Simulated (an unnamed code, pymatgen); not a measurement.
## Powder patterns of NiSn₅ with pymatgen

Wanted: positions, intensities and indices of the lines of NiSn5. A made-up structure: cell and coordinates come from a PBEsol relaxation of a made-up starting structure.

Library: pymatgen 2026.9.24; kinematic powder X-ray diffraction, neutral independent atoms without anomalous dispersion, Lorentz-polarisation factor of an unpolarised beam without monochromator.

## Run 1: Cu Kα1 X-rays, λ = 1.54056 Å

sample.cif:

```cif
data_sample
_cell_length_a 11.76846
_cell_length_b 3.21347
_cell_length_c 8.12287
_cell_angle_alpha 90.0000
_cell_angle_beta 114.9650
_cell_angle_gamma 90.0000
_space_group_name_H-M_alt 'Cm'
_space_group_IT_number 8
loop_
_space_group_symop_operation_xyz
  'x,y,z'
  'x,-y,z'
  'x+1/2,y+1/2,z'
  'x+1/2,-y+1/2,z'
loop_
_atom_site_label
_atom_site_type_symbol
_atom_site_fract_x
_atom_site_fract_y
_atom_site_fract_z
_atom_site_occupancy
  Sn1 Sn 0.19329 0.500000 0.93668 1
  Sn2 Sn 0.36115 0.000000 0.72261 1
  Sn3 Sn 0.02888 0.000000 0.50851 1
  Sn4 Sn 0.73423 0.000000 0.34914 1
  Sn5 Sn 0.98790 0.000000 0.09607 1
  Ni1 Ni 0.86105 0.500000 0.22258 1
```

run.py:

```python
from pymatgen.analysis.diffraction.xrd import ATOMIC_SCATTERING_PARAMS, XRDCalculator
from pymatgen.core import Structure

# the library's third Sn coefficient (2.118) makes f(Sn) 14 % too large; refitted to Waasmaier-Kirfel values
ATOMIC_SCATTERING_PARAMS["Sn"][2][0] = 2.78
s = Structure.from_file("sample.cif")
print(s.composition.formula, "|", len(s), "sites | density %.3f g/cm^3" % s.density)
calc = XRDCalculator(wavelength="CuKa1")
pat = calc.get_pattern(s, two_theta_range=(0, 40))
print("2theta      d       I   hkl x multiplicity")
for tt, d, i, hkls in zip(pat.x, pat.d_hkls, pat.y, pat.hkls):
    if i >= 0.1:
        print("%7.3f %7.4f %7.2f  " % (tt, d, i) + " ".join("(" + " ".join(map(str, h["hkl"])) + ")x%d" % h["multiplicity"] for h in hkls))
```

```console
$ python run.py
```

```text
Ni2 Sn10 | 12 sites | density 7.778 g/cm^3
2theta      d       I   hkl x multiplicity
 12.008  7.3639    8.27  (0 0 1)x2
 16.605  5.3344    3.65  (2 0 0)x2
 22.814  3.8946    0.53  (2 0 -2)x2
 24.151  3.6820    0.51  (0 0 2)x2
 24.368  3.6497    1.52  (2 0 1)x2
 28.995  3.0769    5.55  (1 1 0)x4
 30.057  2.9706   25.75  (1 1 -1)x4
 30.423  2.9357   38.08  (4 0 -1)x2
 32.042  2.7910   33.64  (4 0 -2)x2
 32.857  2.7236    1.64  (1 1 1)x4
 33.086  2.7052   40.14  (2 0 -3)x2
 33.572  2.6672    5.31  (4 0 0)x2
 34.939  2.5659   66.48  (2 0 2)x2
 35.647  2.5166  100.00  (1 1 -2)x4
 36.136  2.4836    5.80  (3 1 -1)x4
 36.577  2.4546    0.91  (0 0 3)x2
 37.697  2.3843   99.23  (3 1 0)x4
 37.885  2.3729    6.61  (4 0 -3)x2
 38.719  2.3237    4.17  (3 1 -2)x4
```

Time and hardware: 1.3 s on 4 threads of Arm Neoverse V1, with other jobs on the host, peak memory 0.19 GiB.

19 lines are printed; the strongest is 1 1 -2 at 35.65° (d = 2.517 Å).

## Run 2: Cu Kα1 X-rays, λ = 1.54056 Å

Changes to sample.cif:

```diff
@@ -26 +26 @@
-  Sn4 Sn 0.73423 0.000000 0.34914 1
+  Sn4 Sn 0.73367 0.000000 0.35096 1
```

```console
$ python run.py
```

```text
Ni2 Sn10 | 12 sites | density 7.778 g/cm^3
2theta      d       I   hkl x multiplicity
 12.008  7.3639    7.95  (0 0 1)x2
 16.605  5.3344    3.52  (2 0 0)x2
 22.814  3.8946    0.53  (2 0 -2)x2
 24.151  3.6820    0.59  (0 0 2)x2
 24.368  3.6497    1.49  (2 0 1)x2
 28.995  3.0769    5.48  (1 1 0)x4
 30.057  2.9706   25.15  (1 1 -1)x4
 30.423  2.9357   37.35  (4 0 -1)x2
 32.042  2.7910   34.13  (4 0 -2)x2
 32.857  2.7236    1.62  (1 1 1)x4
 33.086  2.7052   39.18  (2 0 -3)x2
 33.572  2.6672    5.26  (4 0 0)x2
 34.939  2.5659   65.97  (2 0 2)x2
 35.647  2.5166  100.00  (1 1 -2)x4
 36.136  2.4836    5.74  (3 1 -1)x4
 36.577  2.4546    0.97  (0 0 3)x2
 37.697  2.3843   98.76  (3 1 0)x4
 37.885  2.3729    6.78  (4 0 -3)x2
 38.719  2.3237    3.94  (3 1 -2)x4
```

Run time: 1.3 s on 4 threads of Arm Neoverse V1, with other jobs on the host, peak memory 0.19 GiB.

19 lines are printed; the strongest is 1 1 -2 at 35.65° (d = 2.517 Å), with the Sn site 4 moved along a free direction, symmetry kept, shift (Å) = 0.0185.

## Run 3: Cu Kα1 X-rays, λ = 1.54056 Å

Changes to sample.cif:

```diff
@@ -26 +26 @@
-  Sn4 Sn 0.73367 0.000000 0.35096 1
+  Sn4 Sn 0.73311 0.000000 0.35278 1
```

```console
$ python run.py
```

```text
Ni2 Sn10 | 12 sites | density 7.778 g/cm^3
2theta      d       I   hkl x multiplicity
 12.008  7.3639    7.64  (0 0 1)x2
 16.605  5.3344    3.39  (2 0 0)x2
 22.814  3.8946    0.54  (2 0 -2)x2
 24.151  3.6820    0.68  (0 0 2)x2
 24.368  3.6497    1.46  (2 0 1)x2
 28.995  3.0769    5.40  (1 1 0)x4
 30.057  2.9706   24.57  (1 1 -1)x4
 30.423  2.9357   36.63  (4 0 -1)x2
 32.042  2.7910   34.63  (4 0 -2)x2
 32.857  2.7236    1.61  (1 1 1)x4
 33.086  2.7052   38.23  (2 0 -3)x2
 33.572  2.6672    5.22  (4 0 0)x2
 34.939  2.5659   65.48  (2 0 2)x2
 35.647  2.5166  100.00  (1 1 -2)x4
 36.136  2.4836    5.69  (3 1 -1)x4
 36.577  2.4546    1.04  (0 0 3)x2
 37.697  2.3843   98.30  (3 1 0)x4
 37.885  2.3729    6.95  (4 0 -3)x2
 38.719  2.3237    3.73  (3 1 -2)x4
```

Time and hardware: 1.3 s on 4 threads of Arm Neoverse V1, with other jobs on the host, peak memory 0.19 GiB.

19 lines are printed; the strongest is 1 1 -2 at 35.65° (d = 2.517 Å), with the Sn site 4 moved along a free direction, symmetry kept, shift (Å) = 0.0371.

## Run 4: Cu Kα1 X-rays, λ = 1.54056 Å

Changes to sample.cif:

```diff
@@ -26 +26 @@
-  Sn4 Sn 0.73311 0.000000 0.35278 1
+  Sn4 Sn 0.73199 0.000000 0.35644 1
```

```console
$ python run.py
```

```text
Ni2 Sn10 | 12 sites | density 7.778 g/cm^3
2theta      d       I   hkl x multiplicity
 12.008  7.3639    7.04  (0 0 1)x2
 16.605  5.3344    3.14  (2 0 0)x2
 22.814  3.8946    0.58  (2 0 -2)x2
 24.151  3.6820    0.87  (0 0 2)x2
 24.368  3.6497    1.41  (2 0 1)x2
 28.995  3.0769    5.26  (1 1 0)x4
 30.057  2.9706   23.44  (1 1 -1)x4
 30.423  2.9357   35.22  (4 0 -1)x2
 32.042  2.7910   35.63  (4 0 -2)x2
 32.857  2.7236    1.59  (1 1 1)x4
 33.086  2.7052   36.33  (2 0 -3)x2
 33.572  2.6672    5.13  (4 0 0)x2
 34.939  2.5659   64.52  (2 0 2)x2
 35.647  2.5166  100.00  (1 1 -2)x4
 36.136  2.4836    5.59  (3 1 -1)x4
 36.577  2.4546    1.17  (0 0 3)x2
 37.697  2.3843   97.45  (3 1 0)x4
 37.885  2.3729    7.26  (4 0 -3)x2
 38.719  2.3237    3.31  (3 1 -2)x4
```

Time and hardware: 1.3 s on 4 threads of Arm Neoverse V1, with other jobs on the host, peak memory 0.19 GiB.

19 lines are printed; the strongest is 1 1 -2 at 35.65° (d = 2.517 Å), with the Sn site 4 moved along a free direction, symmetry kept, shift (Å) = 0.0743.

**Reading.** The cell of run 1 is monoclinic, Cm. All indices obey h+k=2n, so the lattice is C-centred (C). The space group sets no further condition on zones or rows. Absences alone leave C2, Cm and C2/m; intensities must choose among them.

[Logs are printed without paths, hosts, clocks, repeated set-up lines and the standing remarks that a program may print on its own settings, such as how far it seeks lower states.]

[A formula made up here can match a known compound.]
